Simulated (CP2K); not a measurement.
**Near-edge X-ray absorption of methylthiopyrazine by TDDFT**

Wanted: line positions and strengths at the S L₂,₃ edge of methylthiopyrazine.

Calculated with CP2K 2026.2; linear-response TDDFT with core-valence separation, all-electron GAPW.

Most raw output is cut from this account.

### 1. The structure

Bond lengths: C1–S2 1.812 Å, S2–C3 1.782 Å, C3–C4 1.393 Å, C4–N5 1.358 Å, N5–C6 1.350 Å, C6–C7 1.384 Å, C3–N8 1.354 Å, C7–N8 1.354 Å, C1–H9 1.094 Å, C1–H10 1.094 Å, C1–H11 1.094 Å, C4–H12 1.085 Å, C6–H13 1.084 Å, C7–H14 1.084 Å. Angles: C1–S2–C3 100.5°, S2–C1–H9 108.9°, S2–C1–H10 110.8°, S2–C1–H11 110.8°, H9–C1–H10 108.2°, H9–C1–H11 108.2°, H10–C1–H11 109.8°, S2–C3–C4 119.8°, S2–C3–N8 119.2°, C4–C3–N8 121.0°, C3–C4–N5 123.3°, C3–C4–H12 121.5°, N5–C4–H12 115.2°, C4–N5–C6 115.0°.

### 2. Relaxing the start structure

The start structure is a rough guess, built from the bonding pattern.

Input file run.inp:

```
&GLOBAL
  PROJECT mol
  RUN_TYPE GEO_OPT
  PRINT_LEVEL LOW
  PREFERRED_DIAG_LIBRARY SCALAPACK
&END GLOBAL
&MOTION
  &GEO_OPT
    OPTIMIZER BFGS
    MAX_ITER 60
    MAX_FORCE 6.0E-4
    MAX_DR 6.0E-3
    RMS_DR 3.0E-3
  &END GEO_OPT
&END MOTION
&FORCE_EVAL
  &DFT
    BASIS_SET_FILE_NAME BASIS_MOLOPT_UZH
    POTENTIAL_FILE_NAME POTENTIAL_UZH
    CHARGE 0
    &MGRID
      CUTOFF 320
      REL_CUTOFF 40
    &END MGRID
    &SCF
      EPS_SCF 1.0E-6
      MAX_SCF 60
    &END SCF
    &XC
      &XC_FUNCTIONAL PBE
      &END XC_FUNCTIONAL
    &END XC
  &END DFT
  &SUBSYS
    &CELL
      ABC 15 15 15
      PERIODIC XYZ
    &END CELL
    &TOPOLOGY
      &CENTER_COORDINATES
      &END CENTER_COORDINATES
    &END TOPOLOGY
    &COORD
      C    -2.675100    0.384200   -0.069600
      S    -1.779000   -1.185100   -0.195700
      C    -0.097800   -0.609700   -0.067200
      C     0.952700   -1.522600   -0.119000
      N     2.259000   -1.161200   -0.028100
      C     2.475400    0.163200    0.118200
      C     1.438600    1.078900    0.170800
      N     0.137100    0.715900    0.079900
      H    -3.748400    0.185100   -0.134100
      H    -2.474700    0.870300    0.889300
      H    -2.402000    1.054800   -0.889100
      H     0.774700   -2.586400   -0.236600
      H     3.511700    0.472600    0.192700
      H     1.627700    2.140000    0.288500
    &END COORD
    &KIND C
      BASIS_SET TZV2P-MOLOPT-PBE-GTH-q4
      POTENTIAL GTH-PBE-q4
    &END KIND
    &KIND S
      BASIS_SET TZV2P-MOLOPT-PBE-GTH-q6
      POTENTIAL GTH-PBE-q6
    &END KIND
    &KIND N
      BASIS_SET TZV2P-MOLOPT-PBE-GTH-q5
      POTENTIAL GTH-PBE-q5
    &END KIND
    &KIND H
      BASIS_SET TZV2P-MOLOPT-PBE-GTH-q1
      POTENTIAL GTH-PBE-q1
    &END KIND
  &END SUBSYS
&END FORCE_EVAL
```

On the command line:

```bash
> OMP_NUM_THREADS=2 cp2k.psmp -i run.inp -o run.out
```

Elapsed: 9.1 min, on 2 threads of Arm Neoverse V2, shared host; peak memory 1.6 GiB.

The optimisation converged. Bond lengths (Å): C1–S2 1.807, S2–C3 1.760, C3–C4 1.416, C3–N8 1.340, C4–N5 1.332, N5–C6 1.350, C6–C7 1.392, C7–N8 1.347, C–H 1.091 to 1.097.

### 3. S L₂,₃ edge, PBEh(45%), aug-cc-pVDZ

One atom of each bonding pattern is excited: S2 (bonded to 2 C).

Input file run.inp:

```
&GLOBAL
  PROJECT mol
  RUN_TYPE ENERGY
  PRINT_LEVEL LOW
  PREFERRED_DIAG_LIBRARY SCALAPACK
&END GLOBAL
&FORCE_EVAL
  &DFT
    BASIS_SET_FILE_NAME EMSL_BASIS_SETS
    POTENTIAL_FILE_NAME POTENTIAL
    AUTO_BASIS RI_XAS MEDIUM
    CHARGE 0
    &MGRID
      CUTOFF 300
      REL_CUTOFF 50
      NGRIDS 5
    &END MGRID
    &QS
      METHOD GAPW
    &END QS
    &POISSON
      PERIODIC NONE
      PSOLVER WAVELET
    &END POISSON
    &SCF
      SCF_GUESS ATOMIC
      EPS_SCF 1.0E-07
      MAX_SCF 60
    &END SCF
    &RELATIVISTIC
      METHOD ZORA
      ZORA_TYPE MP
      TRANSFORMATION ATOM
    &END RELATIVISTIC
    &XC
      &XC_FUNCTIONAL
        &HYB_GGA_XC_PBEH
          _BETA 0.45
        &END HYB_GGA_XC_PBEH
      &END XC_FUNCTIONAL
      &HF
        FRACTION 0.45
        &MEMORY
          MAX_MEMORY 4800
        &END MEMORY
      &END HF
    &END XC
    &XAS_TDP
      &DONOR_STATES
        DEFINE_EXCITED BY_INDEX
        ATOM_LIST 2
        STATE_TYPES 2p
        N_SEARCH 12
        LOCALIZE
      &END DONOR_STATES
      TAMM_DANCOFF T
      N_EXCITED 16
      EXCITATIONS RCS_SINGLET
      EXCITATIONS RCS_TRIPLET
      SOC
      GRID S 150 200
      &KERNEL
        RI_REGION 3
        &XC_FUNCTIONAL
          &HYB_GGA_XC_PBEH
            _BETA 0.45
          &END HYB_GGA_XC_PBEH
        &END XC_FUNCTIONAL
        &EXACT_EXCHANGE
          FRACTION 0.45
        &END EXACT_EXCHANGE
      &END KERNEL
    &END XAS_TDP
    &LOCALIZE
    &END LOCALIZE
  &END DFT
  &SUBSYS
    &CELL
      ABC 16 16 16
      PERIODIC NONE
    &END CELL
    &TOPOLOGY
      &CENTER_COORDINATES
      &END CENTER_COORDINATES
    &END TOPOLOGY
    &COORD
      C    -2.678328    0.346822   -0.103912
      S    -1.735872   -1.192406   -0.200578
      C    -0.090441   -0.582640   -0.061623
      C     0.977790   -1.511022   -0.109804
      N     2.250252   -1.130164   -0.005011
      C     2.469027    0.193530    0.149101
      C     1.418976    1.106235    0.191907
      N     0.129609    0.730633    0.088382
      H    -3.732332    0.056061   -0.187863
      H    -2.499947    0.851632    0.851751
      H    -2.405154    1.017493   -0.925986
      H     0.783825   -2.579388   -0.237290
      H     3.507362    0.517447    0.236769
      H     1.605233    2.175766    0.314157
    &END COORD
    &KIND C
      BASIS_SET aug-cc-pVDZ
      POTENTIAL ALL
    &END KIND
    &KIND S
      BASIS_SET aug-cc-pVDZ
      POTENTIAL ALL
    &END KIND
    &KIND N
      BASIS_SET aug-cc-pVDZ
      POTENTIAL ALL
    &END KIND
    &KIND H
      BASIS_SET aug-cc-pVDZ
      POTENTIAL ALL
    &END KIND
  &END SUBSYS
&END FORCE_EVAL
```

Elapsed: 2.6 min, on 2 threads; peak memory 3.8 GiB; 4.4 min of CPU time.

242 basis functions. The leading line of an atom is its first one with 35 % of the strongest within 2.5 eV of its lowest line over the strength cut. The first lines with a strength over 0.0003, states within 0.01 eV together:

| atom | energy (eV) | states | strength, one atom |
| --- | --- | --- | --- |
| S2 (bonded to 2 C) | 163.94 | 1 | 0.0019 |
|  | 164.17 | 1 | 0.0012 |
|  | 164.42 | 1 | 0.0004 |
|  | 164.49 | 2 | 0.0005 |
|  | 165.03 | 1 | 0.0014 |
|  | 165.26 | 2 | 0.0027 |
|  | 165.27 | 1 | 0.0004 |

Broadened with Gaussians of full width 0.5 eV, alike atoms added (oscillator strength per eV; rows of zeros left out):

| E (eV) | sum |
| --- | --- |
| 163.50 | 0.001 |
| 163.75 | 0.003 |
| 164.00 | 0.005 |
| 164.25 | 0.005 |
| 164.50 | 0.003 |
| 164.75 | 0.003 |
| 165.00 | 0.008 |
| 165.25 | 0.019 |
| 165.50 | 0.024 |
| 165.75 | 0.013 |
| 166.00 | 0.006 |
| 166.25 | 0.008 |
| 166.50 | 0.014 |
| 166.75 | 0.013 |
| 167.00 | 0.007 |
| 167.25 | 0.006 |
| 167.50 | 0.005 |
| 167.75 | 0.003 |
| 168.00 | 0.002 |
| 168.25 | 0.003 |
| 168.50 | 0.003 |
| 168.75 | 0.004 |
| 169.00 | 0.003 |
| 169.25 | 0.002 |
| 169.50 | 0.002 |
| 169.75 | 0.001 |

### 4. GW2X correction, S L₂,₃ edge

Changed: GW2X switched on. The orbitals of the earlier run with this functional and basis are copied in, so most of the SCF is skipped.

run.inp, as its differences from that of step 3:

```diff
@@ -25,3 +25,3 @@
     &SCF
-      SCF_GUESS ATOMIC
+      SCF_GUESS RESTART
       EPS_SCF 1.0E-07
@@ -72,2 +72,4 @@
       &END KERNEL
+      &GW2X
+      &END GW2X
     &END XAS_TDP
```

It took 49 s on 2 threads; peak memory 4 GiB.

The closing ENERGY line (-700.979 Ha) differs from the SCF total energy (-703.139 Ha); it is printed after the GW2X step and isn't used here.

The lowest line over the strength cut lies at 166.96 eV, against 163.94 eV (PBEh(45%), aug-cc-pVDZ).

Core ionisation energies at this level: S2 170.75/170.85/171.90 eV; the 2p½ level lies 1.10 eV above the 2p3/2 pair.

### 5. Another functional, S L₂,₃ edge

Changed: functional from PBEh(45%) to PBE.

run.inp, as its differences from that of step 3:

```diff
@@ -36,12 +36,5 @@
       &XC_FUNCTIONAL
-        &HYB_GGA_XC_PBEH
-          _BETA 0.45
-        &END HYB_GGA_XC_PBEH
+        &PBE
+        &END PBE
       &END XC_FUNCTIONAL
-      &HF
-        FRACTION 0.45
-        &MEMORY
-          MAX_MEMORY 4800
-        &END MEMORY
-      &END HF
     &END XC
@@ -64,9 +57,5 @@
         &XC_FUNCTIONAL
-          &HYB_GGA_XC_PBEH
-            _BETA 0.45
-          &END HYB_GGA_XC_PBEH
+          &PBE
+          &END PBE
         &END XC_FUNCTIONAL
-        &EXACT_EXCHANGE
-          FRACTION 0.45
-        &END EXACT_EXCHANGE
       &END KERNEL
```

Wall time 1.7 min (2 threads); peak memory 2.1 GiB.

The lowest line over the strength cut lies at 155.16 eV, against 163.94 eV (PBEh(45%), aug-cc-pVDZ).

### 6. Another basis, S L₂,₃ edge

Changed: basis from aug-cc-pVDZ to pc-2.

run.inp, as its differences from that of step 3:

```diff
@@ -102,3 +102,3 @@
     &KIND C
-      BASIS_SET aug-cc-pVDZ
+      BASIS_SET pc-2
       POTENTIAL ALL
@@ -106,3 +106,3 @@
     &KIND S
-      BASIS_SET aug-cc-pVDZ
+      BASIS_SET pc-2
       POTENTIAL ALL
@@ -110,3 +110,3 @@
     &KIND N
-      BASIS_SET aug-cc-pVDZ
+      BASIS_SET pc-2
       POTENTIAL ALL
@@ -114,3 +114,3 @@
     &KIND H
-      BASIS_SET aug-cc-pVDZ
+      BASIS_SET pc-2
       POTENTIAL ALL
```

It took 3.4 min on 2 threads; peak memory 6 GiB.

The lowest line over the strength cut lies at 163.16 eV, against 163.94 eV (PBEh(45%), aug-cc-pVDZ).

| atom | energy (eV) | states | strength, one atom |
| --- | --- | --- | --- |
| S2 (bonded to 2 C) | 163.16 | 1 | 0.0045 |
|  | 163.40 | 1 | 0.0034 |
|  | 163.89 | 1 | 0.0007 |
|  | 163.96 | 2 | 0.0011 |

### 7. Another input, S L₂,₃ edge

In this try the input is made faulty on purpose, to show what that does.

run.inp, as its differences from that of step 3:

```diff
@@ -27,3 +27,3 @@
       EPS_SCF 1.0E-07
-      MAX_SCF 60
+      MAX_SCF 3
     &END SCF
```

Elapsed: 47 s, on 2 threads; peak memory 3.7 GiB.

The run stopped without converging, so none of its numbers is a property of the system.

The fault put into the input: the SCF is cut at three steps.

### 8. The S L₂,₃ edge level by level

| level | exact exchange (%) | S2 (eV) |
| --- | --- | --- |
| PBE | 0 | 156.4 |
| PBEh(45%) | 45 | 164.0 |
| PBEh(45%) + GW2X | 45 | 167.1 |

First maxima of the broadened partial spectra.

### 9. Summary of results

```
S L₂,₃ edge, leading lines, PBEh(45%) + GW2X : S2 168.53 eV
```

In words: Lines are vertical, at one geometry, with no vibrational structure. GW2X ionisation energies and lines can be off by 1 to 2 eV either way, and a good line position may hide errors that cancel. Rydberg lines, and the discretised continuum above threshold, depend on the basis and the box.

[Logs are printed without paths, hosts, clocks, repeated set-up lines and the standing remarks that a program may print on its own settings, such as how far it seeks lower states.]

[Hosts, paths, dates, database ids (printed as entryN), source tags and the programs' standing remarks are cut or masked in the printed files.]
